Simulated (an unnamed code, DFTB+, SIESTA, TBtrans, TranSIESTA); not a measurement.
# Transport through Ag chain with one bond drawn out by 0.8 Å, part 2 of 5

Aim: how much does the transmission of Ag chain with one bond drawn out by 0.8 Å hang on the level of theory? The current runs along the third cell vector; the first and last atoms are layers of the leads.

SIESTA 5.4.2, TranSIESTA 5.4.2, TBtrans 5.4.2, the unnamed code and DFTB+ 25.1 with libNEGF; PBE, numerical atomic orbitals (DZP), PseudoDojo norm-conserving files converted to PSML; other levels are named step by step (the session's first sound run).

So far. Step 2 (The electrode): SIESTA lists orbital radii in bohr. The longest on the lead's atoms, 6.90 bohr, is 3.65 Å, so two such orbitals overlap up to 7.30 Å; the nearest atoms of layers two apart are 10.64 Å apart. The projectors of the pseudopotentials let the Hamiltonian reach a little farther than the overlap. Step 3 (The junction at zero bias, case PBE, DZP): The open region is not held to a fixed charge; it ends 0.020 electron under neutrality, which is small.

### 4. Transmission at zero bias, case PBE, DZP

This step: PBE, numerical atomic orbitals (DZP), PseudoDojo norm-conserving files converted to PSML; open system by non-equilibrium Green functions (TBtrans 5.4.2).

With the Hamiltonian fixed, the transmission follows on an energy grid along the real axis; no further self-consistency is needed.

File TBT.fdf:

```
TS.Voltage 0 eV
%block TBT.k
  1 0 0 0.0
  0 1 0 0.0
  0 0 1 0.0
%endblock TBT.k
%block TBT.Contour.line
  from -2.0125 eV to 2.0125 eV
  delta 0.025 eV
  method mid-rule
%endblock TBT.Contour.line
TBT.T.Bulk true
TBT.DOS.Gf true
TBT.T.Eig 3
TBT.Elecs.Eta 0.0001 eV
TBT.DOS.A true
TBT.Current.Orb true
%include DEV.fdf
```

Started as:

```console
$ OMP_NUM_THREADS=1 tbtrans TBT.fdf > dzp.tbt0.out
```

Numbers of over 12 decimals in the logs are rounded to 6 here.

The program printed:

```text
[set-up: chosen lines alone; mixer, timer, moment and ruler lines and repeats of a warning are left out throughout]
                           *  WELCOME TO TBtrans  *
reinit: Reading from file TBT.fdf
reinit: System Label: DEV
tbt: Number of transport k-points = 1
tbt: Electronic temperature (reference)             =  300.0000 K
tbt: No applied bias
tbt:           >> Electrodes <<
tbt: >> Left
tbt:   Chemical shift                               =    0.000000 eV
tbt:   Electronic temperature                       =  300.000000 K
tbt:   Electrode self-energy imaginary Eta          =  0.1000E-03 eV
tbt: >> Right
tbt:   Chemical shift                               =    0.000000 eV
tbt:   Electronic temperature                       =  300.000000 K
tbt:   Electrode self-energy imaginary Eta          =  0.1000E-03 eV
ts:              >> TBtrans contour <<
 Left principal cell is perfect!
 Right principal cell is perfect!
Region (4): [A]-device
  [ 4 -- 7 ]
  [ 1 -- 3 ]
  [ 4 -- 5 ]
  [ 8 -- 10 ]
  [ 6 -- 7 ]
Region (3): [TRI] device region
tbt: Estimated file size of DEV.TBT.nc: 2.423 MB
[...]
Currents (ensure entire Fermi function window):
Left -> Right, V [V] / I [A]:  0.00000     V /  0.00000     A
Left -> Right, V [V] / P [W]:  0.00000     V /  0.00000     W
```

This step gave:

* transmission at the Fermi level: 0.8241
* open channels of the lead: 0.9997
* conductance: 0.8238 G₀
* thermopower: -0.8928 μV/K

One spin; set to 0 where a lead has no channel. Table of transmission by energy, zero at the Fermi level:

energy (eV), transmission and a bar:
```
   -2.000      0.436 ##############
   -1.800      0.468 ###############
   -1.725      0.482 ###############
   -1.600      0.171 #####
   -1.400      0.000 
   -1.200      0.000 
   -1.000      0.165 #####
   -0.800      0.462 ###############
   -0.600      0.648 #####################
   -0.400      0.746 ########################
   -0.200      0.797 ##########################
    0.000      0.824 ##########################
    0.200      0.839 ###########################
    0.400      0.849 ###########################
    0.600      0.858 ############################
    0.800      0.865 ############################
    1.000      0.874 ############################
    1.200      0.883 ############################
    1.400      0.894 #############################
    1.600      0.906 #############################
    1.800      0.920 ##############################
    2.000      0.934 ##############################
```

Mulliken DOS an atom, one spin over height of the atomic layer and energy from the Fermi level.

Ten even steps from '_' (0.01 states/eV) to '@' (3.11 states/eV), each cell a mean:
```
________
________
________
________
________
________
________
________
________
________
________
________
__....__
__....__
........
::....::
::....::
________
________
==::::==
@@++++@@
++++++++
```
Columns: height of the atomic layer (Å) from 9.31 to 18.1 (not evenly spaced); rows upwards: energy from the Fermi level (eV) from -2 to 2.

One spin. Table of open channels of the lead by energy, zero at the Fermi level:

| energy (eV) | open channels of the lead |
| --- | --- |
| -2.000 | 3.00 |
| -1.900 | 3.00 |
| -1.800 | 3.00 |
| -1.700 | 3.00 |
| -1.600 | 0.999 |
| -1.500 | 0.998 |
| -1.400 | 7.3e-8 |
| -1.300 | 3.6e-9 |
| -1.200 | 1.5e-8 |
| -1.100 | 0.992 |
| -1.000 | 0.999 |
| -0.900 | 0.999 |
| -0.800 | 0.999 |
| -0.700 | 0.999 |
| -0.600 | 0.999 |
| -0.500 | 0.999 |
| -0.400 | 1.000 |
| -0.300 | 1.000 |
| -0.200 | 1.000 |
| -0.100 | 1.000 |
| 0.000 | 1.000 |
| 0.100 | 1.000 |
| 0.200 | 1.000 |
| 0.300 | 1.000 |
| 0.400 | 1.000 |
| 0.500 | 1.000 |
| 0.600 | 1.000 |
| 0.700 | 1.000 |
| 0.800 | 1.000 |
| 0.900 | 1.000 |
| 1.000 | 1.000 |
| 1.100 | 1.000 |
| 1.200 | 1.000 |
| 1.300 | 1.000 |
| 1.400 | 1.000 |
| 1.500 | 1.000 |
| 1.600 | 1.000 |
| 1.700 | 1.000 |
| 1.800 | 1.000 |
| 1.900 | 1.000 |
| 2.000 | 1.000 |

One spin; device region. Density of states, device against energy, zero at the Fermi level; read off at these points:

energy (eV), density of states, device (states/eV) and a bar:
```
    -2.00        6.2 #################
    -1.90        7.4 ####################
    -1.80        8.9 ########################
    -1.70       10.7 #############################
    -1.68       11.0 ##############################
    -1.60        3.2 #########
    -1.50        3.4 #########
    -1.40        0.0 
    -1.30        0.0 
    -1.20        0.0 
    -1.10        0.6 ##
    -1.00        2.8 ########
    -0.95        2.9 ########
    -0.90        2.9 ########
    -0.80        2.5 #######
    -0.70        2.1 ######
    -0.60        1.7 #####
    -0.50        1.5 ####
    -0.40        1.3 ###
    -0.30        1.1 ###
    -0.20        1.0 ###
    -0.10        0.9 ##
     0.00        0.8 ##
     0.10        0.8 ##
     0.20        0.7 ##
     0.30        0.7 ##
     0.40        0.6 ##
     0.50        0.6 ##
     0.60        0.6 ##
     0.70        0.6 ##
     0.80        0.6 ##
     0.90        0.5 ##
     1.00        0.5 #
     1.10        0.5 #
     1.20        0.5 #
     1.30        0.5 #
     1.40        0.5 #
     1.50        0.5 #
     1.60        0.5 #
     1.70        0.5 #
     1.80        0.5 #
     1.90        0.5 #
     2.00        0.5 #
```

Table of eigenchannel transmission by energy, zero at the Fermi level:

| energy (eV) | channel 1 | channel 2 | channel 3 |
| --- | --- | --- | --- |
| -2.000 | 0.228 | 0.104 | 0.104 |
| -1.800 | 0.200 | 0.134 | 0.134 |
| -1.600 | 0.171 | 5.4e-8 | 5.4e-8 |
| -1.400 | 2.6e-9 | 2.5e-11 | 2.5e-11 |
| -1.200 | 2.8e-10 | 2.5e-12 | 2.0e-12 |
| -1.000 | 0.165 | 1.5e-12 | 3.1e-13 |
| -0.800 | 0.462 | 1.3e-12 | 4.7e-14 |
| -0.600 | 0.648 | 1.2e-12 | 1.6e-14 |
| -0.400 | 0.746 | 1.2e-12 | 0 |
| -0.200 | 0.797 | 1.1e-12 | 0 |
| 0.000 | 0.824 | 1.1e-12 | 0 |
| 0.200 | 0.839 | 1.1e-12 | 0 |
| 0.400 | 0.849 | 1.1e-12 | 0 |
| 0.600 | 0.858 | 1.0e-12 | 0 |
| 0.800 | 0.865 | 1.0e-12 | 0 |
| 1.000 | 0.874 | 9.9e-13 | 0 |
| 1.200 | 0.883 | 9.7e-13 | 0 |
| 1.400 | 0.894 | 9.4e-13 | 0 |
| 1.600 | 0.906 | 9.2e-13 | 0 |
| 1.800 | 0.920 | 9.0e-13 | 0 |
| 2.000 | 0.934 | 8.7e-13 | 1.3e-14 |

The conductance is 0.824 G0. At the Fermi level one eigenchannel carries it, with T = 0.82. By hand: With G0 = 2e²/h = 77.48 µS, G = 0.824 × 77.48 µS = 63.8 µS, a resistance of 15.7 kΩ. Mott's formula S = −(π²k²T/3e) d ln T/dE has the factor 7.33 µV/K × eV at 300 K; T(−0.05 eV) = 0.8188 and T(+0.05 eV) = 0.8287 give a slope of 0.120 per eV and S ≈ -0.882 µV/K, against -0.893 from the full integral. The shot noise follows from the channels: F = ΣT(1 − T)/ΣT = 0.145 / 0.824 = 0.18.

### 5. The same cell by plane waves

This step: PBE, plane waves with PAW; transmission by layers (unnamed code).

Plane waves have no basis tied to the atoms, so this run checks the orbital bases from outside. It uses PAW potentials and a periodic cell whose end atoms stand for the leads. Level: PBE, plane waves with PAW; transmission by layers.

File input.yaml:

```yaml
crystal:
  lattice:
    - [9.0, 0.0, 0.0]
    - [0.0, 9.0, 0.0]
    - [0.0, 0.0, 27.4]
  atoms:
    - { symbol: Ag, position: [0.5, 0.5, 0.048540146] }
    - { symbol: Ag, position: [0.5, 0.5, 0.145620438] }
    - { symbol: Ag, position: [0.5, 0.5, 0.2427007299] }
    - { symbol: Ag, position: [0.5, 0.5, 0.3397810219] }
    - { symbol: Ag, position: [0.5, 0.5, 0.4368613139] }
    - { symbol: Ag, position: [0.5, 0.5, 0.5631386861] }
    - { symbol: Ag, position: [0.5, 0.5, 0.6602189781] }
    - { symbol: Ag, position: [0.5, 0.5, 0.7572992701] }
    - { symbol: Ag, position: [0.5, 0.5, 0.854379562] }
    - { symbol: Ag, position: [0.5, 0.5, 0.951459854] }
kpoints:
  mp_grid: { grid: [1, 1, 3] }
hamiltonian:
  xc: pbe
scf:
  occupations: { method: fermi_dirac, width: 0.05 }
output:
  transmission:
    leads: [[0, 1]]
    e_range: [-2.0, 2.0]
    de: 0.05
    kmesh: [1, 1]
    reduced_basis: true
  write_potential: true
  write_density: true
  volumetric_format: npy
```

Started as:

```console
$ dft run input.yaml --threads 1 --pin off --max-ram 4096MiB --backend cpu --events-out ev --progress --plain --runs-dir out
```

The program printed:

```text
Engine: dft, x86_64-unknown-linux-gnu
Pseudopotentials: kind: paw
Pseudopotential: Ag, paw, valence charge 19, recommended cutoff 420 eV (normal), Ag.paw
Functional definition: PBE
  parameter kappa = 0.804
  parameter beta = 0.066725
  exchange = pbe_x(kappa = kappa, mu = beta*pi^2/3)
  correlation = pbe_c(beta = beta)
Crystal: 10 atoms, lattice volume = 2219.400 Å³
Basis set: ecut = 420 eV, 43335 PW (Γ)
Bands: 114, of which v1, the nominal top of the filled ones, is band 95 counted from 1 (94 counted from 0)
Symmetry: 16 space group operations
Space group: P4/mmm (ITA 123), of the structure as read, at distance tolerance 1.3e-4 Å
k-points: 2 of 3
Non-local potential: Ag, projectors of the file, l = 0: 3, l = 1: 2, l = 2: 2, l = 3: 1
PAW form: soft (Blöchl's): semilocal exchange-correlation on the pseudo side does not see the compensation charge
PAW one-centre angular grid: Ag, 590 points (default); XC on 64 Gauss nodes
Initial density: superposition of atomic densities (neutral atoms: chi_scale 0, normalization atom), corrected by the library's trained network
Initial wavefunctions: pseudopotential atomic-orbital guess
Functional: x = pbe(κ = 0.804, μ = 0.219515), c = pbe(β = 0.066725)
SCF iter   1: F=—  HF=-75891.530318 eV  |F-HF|=—  |Δ(HF+E_count)|=         —  Δρ=1.15e-3  dr2=5.26e-2  ethr=1.77e-3  ⟨swp⟩=9.0  Hψ=1023  notcnv=0  defer=1
preconditioner: auto → LDOS  [insulator: Δε(μ)=0.340 eV  Ē_g=6.148 eV  σ=0.050 eV  W_gap=0.94  n_scr=242 (ndim 8)  ℏωp=8.3 eV  f_vac=0.789  D(μ)=1.67/eV (n_scr^D=2)  ε∞_Penn≈2.8  β→1.0]
SCF iter   2: F=—  HF=-75891.571489 eV  |F-HF|=—  |Δ(HF+E_count)|=   4.12e-2  Δρ=1.83e-3  dr2=1.18e-1  ethr=2.77e-5  ⟨swp⟩=3.0  Hψ=468  notcnv=0  defer=16
SCF iter   3: F=—  HF=-75891.545545 eV  |F-HF|=—  |Δ(HF+E_count)|=   2.59e-2  Δρ=4.36e-4  dr2=8.90e-3  ethr=2.77e-5  ⟨swp⟩=2.0  Hψ=403  notcnv=0  defer=16
SCF iter   4: F=—  HF=-75891.543768 eV  |F-HF|=—  |Δ(HF+E_count)|=   1.78e-3  Δρ=1.68e-4  dr2=7.26e-4  ethr=4.69e-6  ⟨swp⟩=2.0  Hψ=322  notcnv=0  defer=16
SCF iter   5: F=—  HF=-75891.543587 eV  |F-HF|=—  |Δ(HF+E_count)|=   1.81e-4  Δρ=2.59e-5  dr2=2.98e-5  ethr=3.82e-7  ⟨swp⟩=2.0  Hψ=322  notcnv=0  defer=16
SCF iter   6: F=—  HF=-75891.544262 eV  |F-HF|=—  |Δ(HF+E_count)|=   6.75e-4  Δρ=8.02e-6  dr2=1.43e-6  ethr=1.57e-8  ⟨swp⟩=2.0  Hψ=338  notcnv=0  defer=16
SCF iter   7: F=—  HF=-75891.544262 eV  |F-HF|=—  |Δ(HF+E_count)|=   5.99e-7  Δρ=3.27e-6  dr2=2.91e-7  ethr=7.54e-10  ⟨swp⟩=2.0  Hψ=387  notcnv=0  defer=16
SCF iter   8: F=-75891.544262 eV  HF=-75891.544262 eV  |F-HF|=3.77e-8  |Δ(HF+E_count)|=   7.10e-8  Δρ=1.55e-6  dr2=6.83e-8  ethr=5.26e-11  ⟨swp⟩=14.0  Hψ=943  notcnv=0
SCF 1 converged in 8 iterations: F = -75891.544262 eV  dr2 = 6.83e-8
  greatest PAW one-centre occupation: 1.000 electrons in one spin orbital (limit 2), on the Ag atom at site 6 (counted from 0), in its partial waves of l = 0
transmission: 35 of 210 steps passed
transmission: 70 of 210 steps passed
[...]
transmission: 210 of 210 steps passed
WARN: The output density's exchange-correlation potential varies sharply where the density is thin. Do not read a vacuum level from v_tot or v_xc, or from such a field of the output density. On a cell that repeats whose density bears no net charge and no dipole along the vacuum's axis use v_es (v_loc + v_h of the components); under efield.dipole_correction with no amplitude use v_es + v_field, which holds any externa [...]
SCF converged after 8 iterations
Free energy (F): -75891.544262 eV
Harris-Foulkes:  -75891.544262 eV  (|F-HF|=3.77e-8)
Internal energy: -75891.523480 eV  (E = F + TS)
E sigma→0 (E₀):  -75891.533871 eV
Entropy (-TS):   -0.020782 eV (-2.078 meV/atom)
Fermi energy:    -3.342246 eV
--- Per-component energies (eV) ---
  E_band       = -5964.180877
  E_kinetic    = 5284.163040
  E_local      = -68055.310288  (includes V_loc(G=0)·N_el)
  E_nonlocal   = 819.212139
  E_hartree    = 31232.697740
  E_xc         = -1826.970069
  E_vxc        = -2317.035614  (∫ρ·V_xc dr)
  E_paw        = -39045.836471  (= ΣΔE_a)
  E_vpaw       = -4160.613630  (= ΣTr[D̂ρ^β])
  E_aug_tail   = 0.003160  (compensation charges beyond the density's cutoff)
  E_ewald      = -4299.482731
  E_smearing   = -0.020782  (= −TS)
  E_closure    = -0.000000  (closes the sum)
  Σ components = -75891.544262   (vs F -75891.544262, Δ=0.00e0)
--- Band table (eV) ---
  k-point 0: bands = [... 91 lower, -4.2948, -4.2118, -3.8146, -3.7024, -2.8867, -2.7076, -1.2956, -1.1348, ... 15 higher]
  k-point 1: bands = [... 91 lower, -4.3355, -4.1366, -3.9574, -3.5074, -3.1776, -2.3474, -1.7966, -0.5779, ... 15 higher]
--- Transmission ---
  basis      : 717 plane waves across, 35 finite elements along
  points     : 1, standing for a mesh of 1 x 1
  energies   : 81 from -2.000000 to 2.000000 eV about the Fermi level, 0.050000 eV apart; the leads are filled to 0.000000 eV, and channels, transmission and decay are at 0.000000 eV
  crystal 0  : Ag1, at the sites [0, 1], period 2.6600 Å, over 26.60 Å; its Hamiltonian steps by up to 5.0 meV
    offset         : up to 0.0000 Å between an atom of the period and one for which it stands
    channels       : 1.000000e0 a spin
    conductance    : none, the energies end too early or step too widely for 300 K: set another output.transmission.e_range or a lower de, or, where they end at an eighth of basis.ecutwfc, a higher one
  junction   : crystal 0 to crystal 0, 0.70 to 25.44 Å
    transmission   : 8.402360e-1 a spin
    error estimate : 1.024664e-5 a spin from the reduction of the transverse basis, at the most 1.459942e-4 at -1.050000 eV
    conductance    : none, the energies end too early or step too widely for 300 K: set another output.transmission.e_range or a lower de, or, where they end at an eighth of basis.ecutwfc, a higher one
```

It took 3.8 min on 1 thread; peak memory 2 GiB.

Numbers from this step:

| Quantity | Value |
| --- | --- |
| free energy | -75891.5443 eV |
| transmission at the Fermi level | 0.8402 |

One spin. Table of transmission by energy, zero at the Fermi level:

energy (eV), transmission and a bar:
```
    -2.00      0.224 #######
    -1.85      0.078 ###
    -1.70      0.000 
    -1.60      0.000 
    -1.45      0.000 
    -1.30      0.000 
    -1.15      0.000 
    -1.05      0.200 #######
    -0.90      0.493 ################
    -0.75      0.641 #####################
    -0.60      0.700 #######################
    -0.50      0.734 ########################
    -0.35      0.785 ##########################
    -0.20      0.823 ###########################
    -0.05      0.839 ###########################
     0.00      0.840 ###########################
     0.05      0.840 ###########################
     0.20      0.833 ###########################
     0.35      0.824 ###########################
     0.50      0.818 ###########################
     0.60      0.817 ###########################
     0.75      0.821 ###########################
     0.90      0.831 ###########################
     1.05      0.845 ############################
     1.15      0.854 ############################
     1.30      0.869 ############################
     1.45      0.883 #############################
     1.60      0.895 #############################
     1.70      0.902 #############################
     1.85      0.912 ##############################
     2.00      0.921 ##############################
```

One spin. Open channels of the lead against energy, zero at the Fermi level:

energy (eV), open channels of the lead and a bar:
```
    -2.00       3.00 ##############################
    -1.85       1.00 ##########
    -1.70       0.00 
    -1.60       0.00 
    -1.45       0.00 
    -1.30       0.00 
    -1.15       0.00 
    -1.05       1.00 ##########
    -0.90       1.00 ##########
    -0.75       1.00 ##########
    -0.60       1.00 ##########
    -0.50       1.00 ##########
    -0.35       1.00 ##########
    -0.20       1.00 ##########
    -0.05       1.00 ##########
     0.00       1.00 ##########
     0.05       1.00 ##########
     0.20       1.00 ##########
     0.35       1.00 ##########
     0.50       1.00 ##########
     0.60       1.00 ##########
     0.75       1.00 ##########
     0.90       1.00 ##########
     1.05       1.00 ##########
     1.15       1.00 ##########
     1.30       1.00 ##########
     1.45       1.00 ##########
     1.60       1.00 ##########
     1.70       1.00 ##########
     1.85       1.00 ##########
     2.00       1.00 ##########
```

The transmission at the Fermi level is 0.840.

The transmission at the Fermi level comes to 0.840.

[end of part 2 of 5]

[Logs are printed without paths, hosts, clocks, repeated set-up lines and the standing remarks that a program may print on its own settings, such as how far it seeks lower states.]

[Hosts, paths, dates, database ids (printed as entryN), source tags and the programs' standing remarks are cut or masked in the printed files.]

[The hand estimate by Mott's formula is printed only where it lies within 25 % of the full integral.]
